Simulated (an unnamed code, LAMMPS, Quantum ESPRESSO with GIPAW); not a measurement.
# NMR parameters of a model of aluminosilicate glass, Si4Al6Ca4O21, part 2 of 2

LAMMPS, the unnamed code and Quantum ESPRESSO with GIPAW; PBE.

So far. Step 3 (Field gradients): ELF in the ac plane at fractional y = 0.830, with atoms of Al and Ca and O within 0.2 Å of it. It is the smooth field of the valence electrons, not physical close to the nuclei.

## (6) NMR parameters atom by atom

A spectrum shows classes of sites and no single atoms, so each atom is labelled by its neighbours.

Reference lines, from the same functional and files: 29Si: δ = (307.6 − σ) / 1.246, zero at TMS, fitted to 11 measured sites in Al2Si2O5(OH)4, Al2SiO5, BaSiO3, Li2Si2O5, LiAlSi2O6, Mg3Si4O10(OH)2, Na2Si2O5, SiO2 and SrLi2SiO4 and others, with a scatter of 1.4 ppm (standard error over the points kept); 27Al: δ = (560.1 − σ) / 0.902, zero at aqueous Al3+, fitted to 7 measured sites in Al2O3, Al2PO4(OH)3, Al2SiO5, AlOOH, AlPO4 and Na2Al2B2O7, with a scatter of 4.0 ppm (standard error over the points kept). Those crystals were relaxed in atoms and cell by the unnamed code on the PAW set used for this model (soft_1). The σ that goes into the lines is σ_iso plus the shape term of a spherical sample, 7.9 ppm here. No line is used for 43Ca: fewer than four measured compounds were at hand. The silicon line rests on four-coordinate oxides alone. Of the shifts, some of 27Al (fitted from 12.6 to 70.3 ppm) lie beyond the fitted range, where the error can exceed the scatter.

The shieldings hold no macroscopic shape term. Neighbours count within bond cut-offs, each next neighbour once, also across a shared edge; Qn counts bridges to any network cation, and angles are those at anions between two network cations; modifiers count anions within a fixed reach (Li 2.6, Na and Ca 3.0, Sr 3.2, Ba 3.4, K 3.45 Å to O), and bonds to H stay out of an anion's mean; (×n) marks like atoms. Qn is a tetrahedron with n bridging anions; a number in brackets is a coordination number. C_Q is for 27Al, 17O and 43Ca.

| atom | surroundings | further | mean bond (Å) | bridge angle (°) | σ_iso (ppm) | span (ppm) | δ_iso (ppm) | C_Q (MHz) | η_Q |
| --- | --- | --- | --- | --- | --- | --- | --- | --- | --- |
| Si1 | Q4 | next 4 Al | 1.633 | 136 | 402.9 | 47.8 | -82.8 | - | - |
| Si2 | Q4 | next 3 Al, 1 Si | 1.648 | 150 | 419.4 | 81.8 | -96.0 | - | - |
| Si3 | Q3 | next 3 Al, 1 Si (an anion bridges three) | 1.640 | 146 | 413.8 | 89.9 | -91.5 | - | - |
| Si4 | Q4 | next 3 Al, 2 Si (an anion bridges three) | 1.639 | 134 | 411.8 | 44.5 | -89.9 | - | - |
| Al5 | Al[4] | next 3 Al, 1 Si | 1.793 | 129 | 482.9 | 52.2 | 76.8 | -7.01 | 0.61 |
| Al6 | Al[4] | next 1 Al, 3 Si | 1.749 | 133 | 483.9 | 51.6 | 75.6 | -7.46 | 0.73 |
| Al7 | Al[4] | next 1 Al, 3 Si (an anion bridges three) | 1.805 | 136 | 493.2 | 87.8 | 65.4 | -11.52 | 0.14 |
| Al8 | Al[4] | next 2 Al, 2 Si (an anion bridges three) (a shared edge) | 1.770 | 127 | 490.2 | 79.4 | 68.7 | 11.56 | 0.89 |
| Al9 | Al[5] | next 2 Al, 3 Si (an anion bridges three) (a shared edge) | 1.906 | 125 | 517.6 | 40.0 | 38.4 | 11.88 | 0.45 |
| Al10 | Al[4] | next 3 Al, 1 Si (an anion bridges three) | 1.795 | 122 | 482.0 | 82.4 | 77.9 | 12.04 | 0.77 |
| Ca11 | Ca[6] | - | 2.494 | - | 1046 | 162 | - | 3.67 | 1.00 |
| Ca12 | Ca[6] | - | 2.484 | - | 1082 | 202 | - | 5.92 | 0.48 |
| Ca13 | Ca[7] | - | 2.424 | - | 1044 | 77 | - | 2.81 | 0.31 |
| Ca14 | Ca[5] | - | 2.489 | - | 1101 | 173 | - | -3.79 | 0.62 |
| O15 | O on 3 (AlAlSi) | - | 1.806 | - | 194.3 | 42.6 | - | 4.91 | 0.50 |
| O16 | non-bridging Si-O | near 3 Ca | 1.613 | - | 111.5 | 71.6 | - | -3.34 | 0.51 |
| O17 | bridging Al-O-Si | near 1 Ca | 1.686 | 163 | 190.0 | 43.0 | - | -4.11 | 0.12 |
| O18 | bridging Al-O-Al | near 2 Ca | 1.819 | 96 | 110.3 | 78.7 | - | 3.02 | 0.64 |
| O19 | O on 3 (AlAlSi) | - | 1.850 | - | 154.4 | 31.3 | - | -4.69 | 0.67 |
| O20 | bridging Al-O-Si | near 1 Ca | 1.738 | 126 | 164.0 | 25.5 | - | 4.27 | 0.81 |
| O21 | bridging Si-O-Si | near 1 Ca | 1.667 | 129 | 168.4 | 46.1 | - | -5.02 | 0.41 |
| O22 | bridging Al-O-Al | near 1 Ca | 1.813 | 127 | 104.8 | 122.9 | - | -2.86 | 0.19 |
| O23 | bridging Al-O-Si | near 1 Ca | 1.676 | 131 | 186.8 | 64.0 | - | -3.39 | 0.93 |
| O24 | bridging Si-O-Si | - | 1.638 | 155 | 186.7 | 67.3 | - | -6.15 | 0.30 |
| O25 | bridging Al-O-Al | near 1 Ca | 1.756 | 119 | 171.7 | 74.4 | - | -2.53 | 0.89 |
| O26 | bridging Al-O-Al | near 1 Ca | 1.739 | 122 | 170.7 | 43.1 | - | 1.56 | 0.99 |
| O27 | bridging Al-O-Al | near 1 Ca | 1.769 | 126 | 170.0 | 54.3 | - | 2.68 | 0.88 |
| O28 | bridging Al-O-Si | near 1 Ca | 1.706 | 117 | 179.1 | 45.5 | - | -3.83 | 0.78 |
| O29 | bridging Al-O-Si | near 1 Ca | 1.775 | 150 | 164.4 | 43.8 | - | -4.84 | 0.50 |
| O30 | non-bridging Al-O | near 2 Ca | 1.733 | - | 77.3 | 170.5 | - | -1.95 | 0.33 |
| O31 | bridging Al-O-Si | near 1 Ca | 1.728 | 141 | 178.7 | 45.7 | - | -4.52 | 0.51 |
| O32 | bridging Al-O-Si | near 1 Ca | 1.684 | 166 | 182.0 | 25.4 | - | -4.32 | 0.17 |
| O33 | bridging Al-O-Si | near 1 Ca | 1.731 | 152 | 200.8 | 57.9 | - | -4.82 | 0.10 |
| O34 | bridging Al-O-Si | near 2 Ca | 1.754 | 120 | 166.3 | 32.9 | - | -3.56 | 0.57 |
| O35 | non-bridging Al-O | near 2 Ca | 1.736 | - | 54.8 | 164.2 | - | -1.65 | 0.47 |

Gathered by surroundings (P_Q = |C_Q| (1 + η²/3)^½):

| nucleus | surroundings | atoms | scale | mean (ppm) | range (ppm) | mean P_Q (MHz) |
| --- | --- | --- | --- | --- | --- | --- |
| 29Si | Q4 | 3 | δ_iso | -89.6 | -96.0 to -82.8 | - |
| 29Si | Q3 | 1 | δ_iso | -91.5 | - | - |
| 27Al | Al[4] | 5 | δ_iso | 72.9 | 65.4 to 77.9 | 10.65 |
| 27Al | Al[5] | 1 | δ_iso | 38.4 | - | 12.28 |
| 17O | non-bridging Al-O | 2 | σ_iso | 66.0 | 54.8 to 77.3 | 1.85 |
| 17O | non-bridging Si-O | 1 | σ_iso | 111.5 | - | 3.48 |
| 17O | bridging Al-O-Al | 5 | σ_iso | 145.5 | 104.8 to 171.7 | 2.75 |
| 17O | O on 3 (AlAlSi) | 2 | σ_iso | 174.4 | 154.4 to 194.3 | 5.07 |
| 17O | bridging Si-O-Si | 2 | σ_iso | 177.5 | 168.4 to 186.7 | 5.69 |
| 17O | bridging Al-O-Si | 9 | σ_iso | 179.1 | 164.0 to 200.8 | 4.39 |
| 43Ca | Ca[7] | 1 | σ_iso | 1044 | - | 2.86 |
| 43Ca | Ca[6] | 2 | σ_iso | 1064 | 1046 to 1082 | 5.19 |
| 43Ca | Ca[5] | 1 | σ_iso | 1101 | - | 4.03 |

Simulated spectrum: 29Si MAS at 20 kHz, 11.7 T (99.0 MHz), lines broadened by 6 ppm; rigid lattice, with dipolar and J couplings left out.

| δ (ppm) | intensity |
| --- | --- |
| -58.3 | 0.00 |
| -60.0 | 0.00 |
| -61.8 | 0.00 |
| -63.6 | 0.01 |
| -65.4 | 0.01 |
| -67.2 | 0.01 |
| -69.0 | 0.01 |
| -70.8 | 0.01 |
| -72.5 | 0.02 |
| -74.3 | 0.02 |
| -76.1 | 0.04 |
| -77.9 | 0.10 |
| -79.7 | 0.25 |
| -81.5 | 0.44 |
| -83.1 | 0.52 |
| -83.2 | 0.52 |
| -85.0 | 0.45 |
| -86.8 | 0.48 |
| -88.6 | 0.73 |
| -90.4 | 0.98 |
| -91.1 | 1.00 |
| -92.2 | 0.95 |
| -93.9 | 0.79 |
| -95.7 | 0.66 |
| -97.5 | 0.47 |
| -99.3 | 0.24 |
| -101.1 | 0.10 |
| -102.9 | 0.04 |
| -104.6 | 0.02 |
| -106.4 | 0.02 |
| -108.2 | 0.01 |
| -110.0 | 0.01 |
| -111.8 | 0.01 |
| -113.6 | 0.01 |
| -115.3 | 0.01 |
| -117.1 | 0.00 |
| -118.9 | 0.00 |
| -120.5 | 0.00 |

Well-separated maxima, weaker and overlapping ones left out (ppm: height): -83.1: 0.52, -91.1: 1.00.

Simulated spectrum: 27Al fast MAS, 16.4 T (182.1 MHz), central transition to second order, lines broadened by 4 ppm; rigid lattice, with dipolar and J couplings and satellite transitions left out.

δ (ppm), intensity and a bar:
```
     97.6       0.00 
     93.4       0.00 
     89.2       0.00 
     85.1       0.01 
     80.9       0.02 #
     76.7       0.19 ######
     72.6       0.54 ################
     68.4       0.83 #########################
     64.6       1.00 ##############################
     64.2       0.99 ##############################
     60.1       0.74 ######################
     55.9       0.66 ####################
     51.7       0.56 #################
     47.6       0.48 ##############
     43.4       0.46 ##############
     39.2       0.52 ################
     35.1       0.52 ################
     33.3       0.54 ################
     30.9       0.52 ###############
     26.7       0.39 ############
     22.6       0.30 #########
     18.4       0.31 #########
     14.2       0.26 ########
     10.1       0.22 #######
      5.9       0.22 #######
      1.7       0.20 ######
     -2.4       0.10 ###
     -6.6       0.08 ##
    -10.7       0.06 ##
    -14.9       0.03 #
    -19.1       0.02 #
    -23.2       0.02 #
    -27.4       0.01 
    -31.6       0.00 
    -35.7       0.00 
    -39.9       0.00 
    -44.1       0.00 
    -47.9       0.00
```

Well-separated maxima, weaker and overlapping ones left out (ppm: height): 64.6: 1.00, 33.3: 0.54.

## (7) What came out

| Item | Value |
| --- | --- |
| non-bridging anions per network cation | 0.30 |
| 29Si in Q4 | 3 atoms, mean δ_iso -89.6 ppm |
| 29Si in Q3 | 1 atom, mean δ_iso -91.5 ppm |
| 27Al, Al with 4 neighbours | 5 atoms, mean δ_iso 72.9 ppm, mean P_Q 10.65 MHz |
| 27Al, Al with 5 neighbours | 1 atom, mean δ_iso 38.4 ppm, mean P_Q 12.28 MHz |
| 17O, non-bridging Al-O | 2 atoms, mean σ_iso 66.0 ppm, mean P_Q 1.85 MHz |
| 17O, non-bridging Si-O | 1 atom, mean σ_iso 111.5 ppm, mean P_Q 3.48 MHz |
| 17O, bridging Al-O-Al | 5 atoms, mean σ_iso 145.5 ppm, mean P_Q 2.75 MHz |
| 17O, O on 3 (AlAlSi) | 2 atoms, mean σ_iso 174.4 ppm, mean P_Q 5.07 MHz |
| 17O, bridging Si-O-Si | 2 atoms, mean σ_iso 177.5 ppm, mean P_Q 5.69 MHz |
| 17O, bridging Al-O-Si | 9 atoms, mean σ_iso 179.1 ppm, mean P_Q 4.39 MHz |
| 43Ca, Ca with 7 neighbours | 1 atom, mean σ_iso 1044 ppm, mean P_Q 2.86 MHz |
| 43Ca, Ca with 6 neighbours | 2 atoms, mean σ_iso 1064 ppm, mean P_Q 5.19 MHz |
| 43Ca, Ca with 5 neighbours | 1 atom, mean σ_iso 1101 ppm, mean P_Q 4.03 MHz |

In words: The 35 atoms fall into 13 classes of surroundings; 29Si covers δ_iso -96.0 to -82.8 ppm over Q4 and Q3. The mean 29Si shift doesn't fall clearly at every step from Q3 to Q4 here (+2.0 ppm per bridge), as the usual order would have it; the next neighbours differ from site to site, which moves the shift too. Higher coordination shields Al: the mean shift drops by 35 ppm for each further neighbour, judged on single atoms in some classes. Non-bridging oxygens have smaller couplings than bridging ones (mean P_Q 2.4 against 4.0 MHz), as their bonds to the modifiers are more ionic. Al-O-Si bridges have a mean P_Q of 4.4 MHz and Si-O-Si bridges 5.7 MHz, the drop that parts them in ¹⁷O MQMAS. The cell grew by 5.8 % in volume. A cell this small, quenched at 100 K/ps, samples local units but gives no reliable shares of them. Strain and the lack of motion tend to raise the couplings of tetrahedral and modifier sites above measured ones. Non-bridging oxygen on aluminium is rare in real glasses unless modifiers are in large excess, and a fast quench makes more of it. In tests on four oxide crystals this set-up gave field gradients 4 to 9 % above those of a second PAW code at oxygen, and 6 % below at Al in corundum. Semilocal functionals place the empty d states of Ca too low, which deshields neighbouring O and F too much. The k mesh (2×2×2, shifted) is coarse and was not converged for this cell.

Wall times in the study that this comes from, which may hold more runs than are used here (Ca4Al6Si4O21, 35 atoms), on shared hosts:

| program | run | level | k-mesh | cutoff | hardware | wall time |
| --- | --- | --- | --- | --- | --- | --- |
| unnamed code | cell relaxation | PBE | 2×2×2 | 420 eV | 4 threads of Arm Neoverse V1 | 2.2 min |
| unnamed code | SCF and fields at the nuclei | PBE | 2×2×2 | 420 eV | 4 threads of Arm Neoverse V1 | 22 s |

Each time is that of one step. Some steps read the files of earlier runs, which need not all be listed here.

[Logs are printed without paths, hosts, clocks, repeated set-up lines and the standing remarks that a program may print on its own settings, such as how far it seeks lower states.]

[Hosts, paths, dates, database ids (printed as entryN), source tags and the programs' standing remarks are cut or masked in the printed files.]

[Where a shifted k mesh is named, it is that of the shielding runs; field gradients and relaxations by the unnamed code can have run on the unshifted mesh.]

[This study's Quantum ESPRESSO runs used a patched development version (8.0dev).]
